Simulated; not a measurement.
# TiS2 (model cell, started as fluorite): a soft mode frozen in

Aim: this structure of TiS2 (model cell, started as fluorite) is to be tested for unstable modes, and one is followed downhill.

Method: DFT PBE, scalar-relativistic, plane waves, PAW.

The structure was built from a prototype and need not be the compound's stable phase.

## (1) Set-up

Symmetry: Fm-3m, No. 225, cubic system. Conventional cell: a = 5.994 Å, b = 5.994 Å, c = 5.994 Å, α = 90.00°, β = 90.00°, γ = 90.00°. Nearest to Ti lie 8 S at 2.60 Å. Nearest to S lie 4 Ti at 2.60 Å. Farther neighbours and most contacts between anions are not listed.

## (2) Response at finite wavevector

The cell comes from relaxations at this level that are not shown. Stability and thermal properties need the whole zone. Linear response on a 4×4×4 q mesh gives force constants as far as a supercell of that size would.

Input file input.yaml:

```yaml
crystal:
  lattice:
    - [0.0, 2.9972305615, 2.9972305615]
    - [2.9972305615, 0.0, 2.9972305615]
    - [2.9972305615, 2.9972305615, 0.0]
  atoms:
    - { symbol: Ti, position: [0.0, 0.0, 0.0] }
    - { symbol: S, position: [0.25, 0.25, 0.25] }
    - { symbol: S, position: [0.75, 0.75, 0.75] }
kpoints:
  mp_grid: { grid: [12, 12, 12] }
hamiltonian:
  xc: pbe
scf:
  occupations: { method: methfessel_paxton, width: 0.15 }
output:
  eigenvalues: true
phonons:
  method: dfpt
  qmesh: [4, 4, 4]
  temperatures: { t_max: 1000, t_step: 50 }
  qpath:
    path:
      - [[0.0, 0.0, 0.0], [0.5, 0.0, 0.5], [0.625, 0.25, 0.625]]
      - [[0.375, 0.375, 0.75], [0.0, 0.0, 0.0], [0.5, 0.5, 0.5], [0.5, 0.25, 0.75], [0.5, 0.0, 0.5]]
    npoints: 10
```

Run with:

```sh
> dft run input.yaml --threads 4 --pin off --max-ram 7168MiB --backend cpu --events-out ev --progress --plain --runs-dir out
```

Numbers of over 12 decimals in the logs are rounded to 6 here.

The program printed:

```text
Warning: phonons: the dynamical matrix that this run interpolates holds no multipole term above the dipole-dipole one, and a site of this crystal is no centre of inversion, so its interpolated transverse optical and acoustic branches and sound speeds can stay off near Gamma, and the density of states and the thermodynamics with them. What a run solves at a wave vector of phonons.qpoints, Gamma apart, where the deck admits one, is free of this, and under fd what a larger phonons.supercell samples
Engine: dft, aarch64-unknown-linux-gnu
Pseudopotentials: kind: paw
Pseudopotential: Ti, paw, valence charge 12, recommended cutoff 420 eV (normal), Ti.paw
Pseudopotential: S, paw, valence charge 6, recommended cutoff 420 eV (normal), S.paw
Functional definition: PBE
  parameter kappa = 0.804
  parameter beta = 0.066725
  exchange = pbe_x(kappa = kappa, mu = beta*pi^2/3)
  correlation = pbe_c(beta = beta)
Crystal: 3 atoms, lattice volume = 53.851 Å³
Basis set: ecut = 420 eV, 1067 PW (Γ), exchange–correlation on 60×60×60 points (8 copies of the dense FFT grid, shifted against one another)
Bands: 16, of which v1, the nominal top of the filled ones, is band 12 counted from 1 (11 counted from 0)
Symmetry: 48 space group operations
k-points: 72 of 1728
Non-local potential: Ti, projectors of the file, l = 0: 3, l = 1: 2, l = 2: 3, l = 3: 1
Non-local potential: S, projectors of the file, l = 0: 2, l = 1: 2, l = 2: 2
PAW form: soft (Blöchl's): semilocal exchange-correlation on the pseudo side does not see the compensation charge
PAW one-centre angular grid: Ti, 590 points (default); XC on 64 Gauss nodes
PAW one-centre angular grid: S, 110 points (default); XC on 64 Gauss nodes
Initial density: superposition of atomic densities (neutral atoms: chi_scale 0, normalization atom), corrected by the library's trained network
Initial wavefunctions: pseudopotential atomic-orbital guess
Functional: x = pbe(κ = 0.804, μ = 0.219515), c = pbe(β = 0.066725)
SCF iter   1: F=—  HF=-4306.383720 eV  |F-HF|=—  |Δ(HF+E_count)|=         —  Δρ=4.23e-3  dr2=4.70e-3  ethr=1.77e-3  ⟨swp⟩=5.0  Hψ=5895  notcnv=0
preconditioner: auto → LDOS  [metal: Δε(μ)=0.005 eV  Ē_g=6.932 eV  σ=0.150 eV  W_gap=0.03  n_scr=14 (ndim 8)  ℏωp=20.2 eV  f_vac=0.022  D(μ)=3.93/eV (n_scr^D=58)  β→1.0]
SCF iter   2: F=—  HF=-4306.385348 eV  |F-HF|=—  |Δ(HF+E_count)|=   1.63e-3  S|Δr|=    0.00e0  Δρ=1.54e-3  dr2=2.34e-3  ethr=1.96e-5  ⟨swp⟩=2.7  Hψ=2623  notcnv=0
SCF iter   3: F=—  HF=-4306.385119 eV  |F-HF|=—  |Δ(HF+E_count)|=   2.29e-4  S|Δr|=    0.00e0  Δρ=5.77e-4  dr2=1.15e-4  ethr=9.76e-6  ⟨swp⟩=2.5  Hψ=1685  notcnv=0
SCF iter   4: F=—  HF=-4306.385134 eV  |F-HF|=—  |Δ(HF+E_count)|=   1.52e-5  S|Δr|=    0.00e0  Δρ=1.80e-4  dr2=1.54e-5  ethr=4.78e-7  ⟨swp⟩=2.0  Hψ=1660  notcnv=0
SCF iter   5: F=—  HF=-4306.385135 eV  |F-HF|=—  |Δ(HF+E_count)|=   1.02e-6  S|Δr|=    0.00e0  Δρ=4.94e-5  dr2=4.94e-7  ethr=6.43e-8  ⟨swp⟩=2.8  Hψ=2162  notcnv=0
SCF iter   6: F=—  HF=-4306.385136 eV  |F-HF|=—  |Δ(HF+E_count)|=   1.06e-6  S|Δr|=    0.00e0  Δρ=1.02e-5  dr2=5.02e-8  ethr=2.06e-9  ⟨swp⟩=2.9  Hψ=2125  notcnv=0
SCF iter   7: F=—  HF=-4306.385136 eV  |F-HF|=—  |Δ(HF+E_count)|=   1.18e-8  S|Δr|=    0.00e0  Δρ=1.52e-6  dr2=1.53e-9  ethr=2.09e-10  ⟨swp⟩=2.1  Hψ=1350  notcnv=0
SCF iter   8: F=-4306.385136 eV  HF=-4306.385136 eV  |F-HF|=7.28e-12  |Δ(HF+E_count)|=  3.01e-10  S|Δr|=    0.00e0  Δρ=1.15e-7  dr2=6.52e-12  ethr=1.00e-12  ⟨swp⟩=4.6  Hψ=6033  notcnv=0
SCF 1 converged in 8 iterations: F = -4306.385136 eV  dr2 = 6.52e-12
  greatest PAW one-centre occupation: 0.999 electrons in one spin orbital (limit 2), on the Ti atom at site 0 (counted from 0), in its partial waves of l = 0
Initial density: read from a saved state, or passed on in memory by an earlier SCF of this step, an earlier step, the calling program or the single point that the run made first
iter 1 solved again at ethr=3.94e-8 eV; its pass at ethr=3.10e-3 eV (dr2=9.46e-6 eV) is discarded
SCF iter   1: F=—  HF=-4306.385136 eV  |F-HF|=—  |Δ(HF+E_count)|=         —  Δρ=2.17e-7  dr2=3.51e-11  ethr=3.94e-8  ⟨swp⟩=3.1  Hψ=9143  notcnv=0
eigensolver tolerance schedule: the retry pair's looser diagonalisation over-reported the residual by 269660.13 of it (diagonalisation noise at an unbounded share of the residual, at the tolerance the schedule requests for it); recorded, not acted on — ethr = c·dr2/N_el stays at c = 1.0e-1
preconditioner: auto → LDOS  [metal: Δε(μ)=0.006 eV  Ē_g=6.938 eV  σ=0.150 eV  W_gap=0.03  n_scr=14 (ndim 8)  ℏωp=20.2 eV  f_vac=0.019  D(μ)=3.91/eV (n_scr^D=50)  β→1.0]
SCF iter   2: F=—  HF=-4306.385136 eV  |F-HF|=—  |Δ(HF+E_count)|=   4.01e-7  S|Δr|=    0.00e0  Δρ=1.33e-7  dr2=7.54e-12  ethr=1.00e-12  ⟨swp⟩=2.9  Hψ=5374  notcnv=0
SCF iter   3: F=-4306.385136 eV  HF=-4306.385136 eV  |F-HF|=0.00e0  |Δ(HF+E_count)|=  1.82e-12  S|Δr|=    0.00e0  Δρ=4.29e-8  dr2=6.60e-13  ethr=1.00e-12  ⟨swp⟩=1.0  Hψ=2594  notcnv=0
SCF 2 converged in 3 iterations: F = -4306.385136 eV  dr2 = 6.60e-13
phonons: the bands overlap, so this run is a metal and interpolates without the dipole-dipole term. If the crystal is really an insulator or semiconductor, its LO-TO splitting is missing
NSCF: frozen V_eff on 72 k-points
NSCF: frozen V_eff on 163 k-points
DFPT response loops at q = (0, 0, 0) (fractional): preconditioner auto → Kerker (q_TF=auto, 2.384 Å⁻¹) (partly filled bands, converged f_vac=0.019); β = 1.00, the filter's whole step (`scf.mixing.beta` (0.50) is not read by the response loops under this deck's `scf.mixing.preconditioner`; to damp them name `kerker` or `kerker_dos`, under which they read `scf.mixing.beta`, and type it under 1.00, their step now; both keys bind the ground state too); Broyden in place of MSR1
NSCF: frozen V_eff on 1872 k-points
DFPT response loops at q = (0, 0, 0.25) (fractional): mixed as the last ones told, above
NSCF: frozen V_eff on 952 k-points
DFPT response loops at q = (0, 0, -0.5) (fractional): mixed as the last ones told, above
NSCF: frozen V_eff on 1020 k-points
DFPT response loops at q = (0, 0.25, 0.25) (fractional): mixed as the last ones told, above
NSCF: frozen V_eff on 3456 k-points
DFPT response loops at q = (0, 0.25, -0.5) (fractional): mixed as the last ones told, above
NSCF: frozen V_eff on 1872 k-points
DFPT response loops at q = (0, 0.25, -0.25) (fractional): mixed as the last ones told, above
NSCF: frozen V_eff on 560 k-points
DFPT response loops at q = (0, -0.5, -0.5) (fractional): mixed as the last ones told, above
NSCF: frozen V_eff on 1020 k-points
DFPT response loops at q = (0.25, -0.5, -0.25) (fractional): mixed as the last ones told, above
SCF converged after 8 iterations
Stability not checked: this state was not tested for a lower state beside it, because cold or Methfessel-Paxton smearing, or corrected tetrahedra, fill the levels in a way that the test cannot read (fill_not_monotonic; see scf.lower_state_search)
Free energy (F): -4306.385136 eV
Harris-Foulkes:  -4306.385136 eV  (|F-HF|=7.28e-12)
Internal energy: -4306.386143 eV  (E = F + TS)
E sigma→0 (E₀):  -4306.385388 eV
Entropy (-TS):   0.001007 eV (0.336 meV/atom)
Fermi energy:    9.624428 eV
--- Per-component energies (eV) ---
  E_band       = -184.557025
  E_kinetic    = 484.891762
  E_local      = -1253.340628  (includes V_loc(G=0)·N_el)
  E_nonlocal   = 64.586971
  E_hartree    = 497.968019
  E_xc         = -292.279615
  E_vxc        = -297.636677  (∫ρ·V_xc dr)
  E_paw        = -2247.111801  (= ΣΔE_a)
  E_vpaw       = -178.994601  (= ΣTr[D̂ρ^β])
  E_aug_tail   = 0.000116  (compensation charges beyond the density's cutoff)
  E_ewald      = -1561.100967
  E_smearing   = 0.001007  (= −TS)
  E_closure    = 0.000000  (closes the sum)
  Σ components = -4306.385136   (vs F -4306.385136, Δ=0.00e0)
--- Band table (eV; the first three rows and the last of 72) ---
  k-point 0: bands = [... 8 lower, 4.4562, 8.9575, 8.9575, 8.9575, 9.3587, 9.3587, 12.4191, 12.4191]
  k-point 1: bands = [... 8 lower, 4.6107, 8.5577, 8.5577, 8.7204, 9.6822, 9.6822, 12.0823, 12.3191]
  k-point 2: bands = [... 8 lower, 5.0118, 8.0132, 8.0132, 8.1409, 9.9653, 9.9653, 11.5081, 12.1725]
  k-point 71: bands = [... 8 lower, 6.2241, 6.2241, 7.9091, 9.9096, 10.1113, 10.1611, 11.0608, 11.0608]
--- Phonons (Γ-DFPT): 2 representative perturbations + reference (Σ response iterations 6) ---
  ASR residual: 1.869e-5 → 0.000e0 eV/Å²; symmetrization residual: 1.133e-6 eV/Å²
  ASR residual per site (eV/Å²): 1.06e-5 1.87e-5 1.87e-5
  Γ frequencies (cm⁻¹): 0.00 0.00 0.00 170.92 170.92 170.92 236.65 236.65 236.65
--- Phonons (arbitrary-q DFPT): 8 irreducible q on the 4×4×4 mesh ---
  q = [0.0000, 0.0000, 0.0000] (star 1, of the zone-centre solve; hermiticity 5.61e-7, symmetrization 2.84e-12): -0.00 0.00 0.00 170.92 170.92 170.92 236.65 236.65 236.65
  q = [0.0000, 0.0000, 0.2500] (star 8, 2 solved perturbations on 936 of 1728 k-point pairs; hermiticity 7.70e-7, symmetrization 1.96e-12): 41.10 41.10 89.83 104.87 104.87 130.36 213.89 228.95 228.95
  q = [0.0000, 0.0000, -0.5000] (star 4, 2 solved perturbations on 476 of 1728 k-point pairs; hermiticity 3.71e-7, symmetrization 2.57e-13): -70.66 -70.66 83.28 83.28 115.47 200.31 209.44 220.74 220.74
  q = [0.0000, 0.2500, 0.2500] (star 6, 4 solved perturbations in 1608 linear systems a pass and spin channel, the states on 510 of 1728 k-point pairs; hermiticity 6.03e-7, symmetrization 3.63e-13): -66.75 -66.75 62.89 84.19 84.19 156.43 237.06 237.06 248.66
  q = [0.0000, 0.2500, -0.5000] (star 24, 4 solved perturbations in 5328 linear systems a pass and spin channel, the states on 1728 of 1728 k-point pairs; hermiticity 3.01e-7, symmetrization 1.44e-12): -125.54 -88.26 -49.52 111.01 119.63 162.10 218.68 235.57 274.95
  q = [0.0000, 0.2500, -0.2500] (star 12, 4 solved perturbations in 2892 linear systems a pass and spin channel, the states on 936 of 1728 k-point pairs; hermiticity 6.46e-7, symmetrization 1.52e-12): -104.45 -36.87 25.32 114.06 155.45 179.35 186.71 231.00 253.72
  q = [0.0000, -0.5000, -0.5000] (star 3, 4 solved perturbations in 886 linear systems a pass and spin channel, the states on 280 of 1728 k-point pairs; hermiticity 2.13e-8, symmetrization 1.32e-13): -264.59 -110.33 -110.33 127.99 127.99 202.64 225.36 225.36 308.99
  q = [0.2500, -0.5000, -0.2500] (star 6, 4 solved perturbations in 1544 linear systems a pass and spin channel, the states on 510 of 1728 k-point pairs; hermiticity 2.67e-7, symmetrization 1.40e-12): -168.66 -107.12 -104.87 101.90 101.90 172.93 172.93 270.84 282.72
  sum rule: each row above includes the acoustic sum rule's correction from the zone centre's row sums; it moved no ω² by more than (0.40 cm⁻¹)²
  mesh force constants: q→R imaginary residual 1.41e-17; ASR residual 1.869e-5 → 0.000e0 eV/Å²; symmetrization residual 1.776e-15 eV/Å²
  interpolated dispersion: 62 rows × 9 modes
  density of states and harmonic sums: on the 20×20×20 q-mesh, interpolated from the force constants of a 4×4×4 supercell (no non-analytic term)
  largest difference from the sums on the solved wave vectors: F 2.41e-2 eV, S 3.67e-5 and C_V 1.26e-5 eV/K
  zero-point energy: 0.069905 eV/cell   skipped modes (ω ≤ 0): 599, of them read as no rigid motion or as one in doubt: 596 (2.427e0 modes/cell left out, lowest -264.59 cm⁻¹)   left out of the sums: 2.70e-1 of the cell's modes: C_V's classical limit lies that fraction below 3 k_B per atom; for a crystal, a wire or a layer, F and S can be off by more, and a phonons.interpolated_qmesh denser along its periods is the remedy for the sampling
```

Run time: 5.9 min. Hardware: 4 threads of Arm Neoverse V1, shared host; peak memory 3.6 GiB; 23 min of CPU time.

This step gave:

```yaml
volume_per_atom: 17.95 Å³
gap_on_the_k_mesh: 0 eV
sum_rule_residual_before_enforcement: 1.87e-5 eV/Å²
lowest_frequency_on_the_path: -264.6 cm⁻¹
point_group: m-3m
highest_frequency_on_the_path_or_at_a_solved_wavevector: 309 cm⁻¹
highest_optical_mode_at_the_zone_centre_no_lo_to_term: 236.7 cm⁻¹
lowest_optical_zone_centre_mode: 170.9 cm⁻¹
lowest_mode_on_the_q_mesh_acoustic_modes_at_gamma_apart: -264.6 cm⁻¹
```

Frequencies (cm⁻¹) solved at each irreducible wavevector; negative means imaginary. Frequencies by wavevector, by row:

| q in reciprocal lattice units | star | mode 1 | mode 2 | mode 3 | mode 4 | mode 5 | mode 6 | mode 7 | mode 8 | mode 9 |
| --- | --- | --- | --- | --- | --- | --- | --- | --- | --- | --- |
| 0 0 0 | 1 | 0 | 0 | 0 | 170.9 | 170.9 | 170.9 | 236.7 | 236.7 | 236.7 |
| 0 0 0.25 | 8 | 41.1 | 41.1 | 89.8 | 104.9 | 104.9 | 130.4 | 213.9 | 228.9 | 228.9 |
| 0 0 -0.5 | 4 | -70.7 | -70.7 | 83.3 | 83.3 | 115.5 | 200.3 | 209.4 | 220.7 | 220.7 |
| 0 0.25 0.25 | 6 | -66.8 | -66.8 | 62.9 | 84.2 | 84.2 | 156.4 | 237.1 | 237.1 | 248.7 |
| 0 0.25 -0.5 | 24 | -125.5 | -88.3 | -49.5 | 111 | 119.6 | 162.1 | 218.7 | 235.6 | 274.9 |
| 0 0.25 -0.25 | 12 | -104.5 | -36.9 | 25.3 | 114.1 | 155.4 | 179.3 | 186.7 | 231 | 253.7 |
| 0 -0.5 -0.5 | 3 | -264.6 | -110.3 | -110.3 | 128 | 128 | 202.6 | 225.4 | 225.4 | 309 |
| 0.25 -0.5 -0.25 | 6 | -168.7 | -107.1 | -104.9 | 101.9 | 101.9 | 172.9 | 172.9 | 270.8 | 282.7 |

Interpolated from a 4×4×4 q mesh. Phonon branches along the path, in cm⁻¹:

| point | branch 1 | branch 2 | branch 3 | branch 4 | branch 5 | branch 6 | branch 7 | branch 8 | branch 9 |
| --- | --- | --- | --- | --- | --- | --- | --- | --- | --- |
| Γ | 0 | 0 | 0 | 171 | 171 | 171 | 237 | 237 | 237 |
| halfway | -67 | -67 | 63 | 84 | 84 | 156 | 237 | 237 | 249 |
| X | -265 | -110 | -110 | 128 | 128 | 203 | 225 | 225 | 309 |
| halfway | -241 | -108 | -107 | 114 | 123 | 193 | 222 | 231 | 305 |
| U | -178 | -95 | -77 | 87 | 126 | 163 | 213 | 242 | 292 |
| jump to K | -178 | -95 | -77 | 87 | 126 | 163 | 213 | 242 | 292 |
| halfway | -101 | -54 | 58 | 114 | 160 | 184 | 193 | 208 | 247 |
| Γ | 0 | 0 | 0 | 171 | 171 | 171 | 237 | 237 | 237 |
| halfway | 41 | 41 | 90 | 105 | 105 | 130 | 214 | 229 | 229 |
| L | -71 | -71 | 83 | 83 | 116 | 200 | 209 | 221 | 221 |
| halfway | -81 | -60 | 59 | 80 | 121 | 161 | 201 | 252 | 254 |
| W | -169 | -107 | -105 | 102 | 102 | 173 | 173 | 271 | 283 |
| halfway | -223 | -110 | -92 | 61 | 142 | 182 | 209 | 245 | 301 |
| X | -265 | -110 | -110 | 128 | 128 | 203 | 225 | 225 | 309 |

The phonon branches as a text plot (rows in cm⁻¹):

```
    297 |        **********                                 *****
    273 |       *          **                          *****
    249 | ******         *************              ****    ***
    225 |**  *************   *** ********************         ***
    201 |  **    *******  ***  *****         ***********    *****
    178 |****   *       **   *****   ****     **    **  **** *
    154 | *    *          * *** ******   *   *        **    **
    130 |  * **   ***********       *     ***         *    *  ***
    106 |   *   **     **    *****          * ******** ****
     82 |  * ***         ****     **       ********* ***   *  *
     58 |      *            *   *****    **         * *
     34 | *                    *    **  ******
     10 |*                 *          ***
    -14 | **                 **      *                       *
    -38 |   ***                  ****         *     **
    -61 |      *            *  ***             *********    *
    -85 |       *        ***                          ***    *
   -109 |       **********  *****                       *********
   -133 |                  *
   -157 |                                                **
   -181 |        *        *                                *
   -205 |                *                                  **
   -229 |         **    *                                     *
   -253 |           ****                                       **
         Γ           X  U|K            Γ         L        W     X
```

Symmetry leaves 8 wavevectors to solve. The lowest mode among them, the acoustic zeros apart, lies at q = (0, -0.5, -0.5) and is imaginary, 264.6i cm⁻¹, so the energy falls along it.

## (3) The mode frozen in, largest atomic shift 0 Å

The mode followed lies at q = (0.25, -0.5, -0.25) with frequency 168.7i cm⁻¹, one of the unstable modes though not the softest. At small amplitude the distorted cell has space group no. 142 by a symmetry search on the positions. The undistorted cell that holds it gives the zero of energy on the same k mesh.

System of this step: TiS2 (model cell, started as fluorite). The structure is cubic, space group Fm-3m (No. 225). Conventional cell: a = 5.994 Å, b = 5.994 Å, c = 5.994 Å, α = 90.00°, β = 90.00°, γ = 90.00°. Ti has 8 S at 2.60 Å nearest. Nearest to S lie 4 Ti at 2.60 Å. Farther neighbours and most contacts between anions are not listed.

Input file input.yaml:

```yaml
crystal:
  lattice:
    - [0.0, 0.0, -5.994461123]
    - [5.994461123, 0.0, 0.0]
    - [2.9972305615, -5.994461123, -2.9972305615]
  atoms:
    - { symbol: Ti, position: [0.0, 0.0, 0.0] }
    - { symbol: Ti, position: [0.5, 0.5, 0.0] }
    - { symbol: Ti, position: [0.75, 0.25, 0.5] }
    - { symbol: Ti, position: [0.25, 0.75, 0.5] }
    - { symbol: S, position: [0.625, 0.625, 0.25] }
    - { symbol: S, position: [0.125, 0.125, 0.25] }
    - { symbol: S, position: [0.375, 0.875, 0.75] }
    - { symbol: S, position: [0.875, 0.375, 0.75] }
    - { symbol: S, position: [0.375, 0.375, 0.75] }
    - { symbol: S, position: [0.875, 0.875, 0.75] }
    - { symbol: S, position: [0.125, 0.625, 0.25] }
    - { symbol: S, position: [0.625, 0.125, 0.25] }
kpoints:
  mp_grid: { grid: [6, 6, 6] }
hamiltonian:
  xc: pbe
scf:
  occupations: { method: methfessel_paxton, width: 0.15 }
output:
  forces: true
  stress: true
  eigenvalues: true
```

The program printed:

```text
[...]
Crystal: 12 atoms, lattice volume = 215.402 Å³
Basis set: ecut = 420 eV, 4197 PW (Γ), exchange–correlation on 90×90×100 points (8 copies of the dense FFT grid, shifted against one another)
Bands: 60, of which v1, the nominal top of the filled ones, is band 48 counted from 1 (47 counted from 0)
Symmetry: 64 space group operations
[...]
k-points: 30 of 216
[...]
k-point 0: bands = [... 44 lower, 8.9678, 9.3441, 9.3444, 9.3932, 9.8929, 9.8929, 10.0268, 10.1233, ... 8 higher]
  k-point 1: bands = [... 44 lower, 8.9425, 9.3848, 9.4476, 9.4644, 9.8026, 9.8026, 9.8131, 9.9749, ... 8 higher]
  k-point 2: bands = [... 44 lower, 8.8168, 8.8168, 9.4989, 9.5419, 9.5419, 9.6518, 9.8384, 9.9808, ... 8 higher]
  k-point 29: bands = [... 44 lower, 7.3558, 7.3558, 8.1854, 8.1854, 9.6591, 9.6591, 9.6616, 9.6616, ... 8 higher]
[key lines of the parts left out:]
SCF converged after 6 iterations
Free energy (F): -17225.531966 eV
Fermi energy:    9.593126 eV
P = ⅓ Tr σ = 0.1878 GPa (1.878 kbar)
```

Elapsed: 5.3 s, on 4 threads; peak memory 0.81 GiB; 20 s of CPU time.

This step gave:

```
pressure                         : 0.1878 GPa
energy from the undistorted cell : 0 meV/atom
```

The run ends at a pressure of 0.19 GPa.

[end of part 1 of 2]

[Logs are printed without paths, hosts, clocks, repeated set-up lines and the standing remarks that a program may print on its own settings, such as how far it seeks lower states.]

[Hosts, paths, dates, database ids (printed as entryN), source tags and the programs' standing remarks are cut or masked in the printed files.]
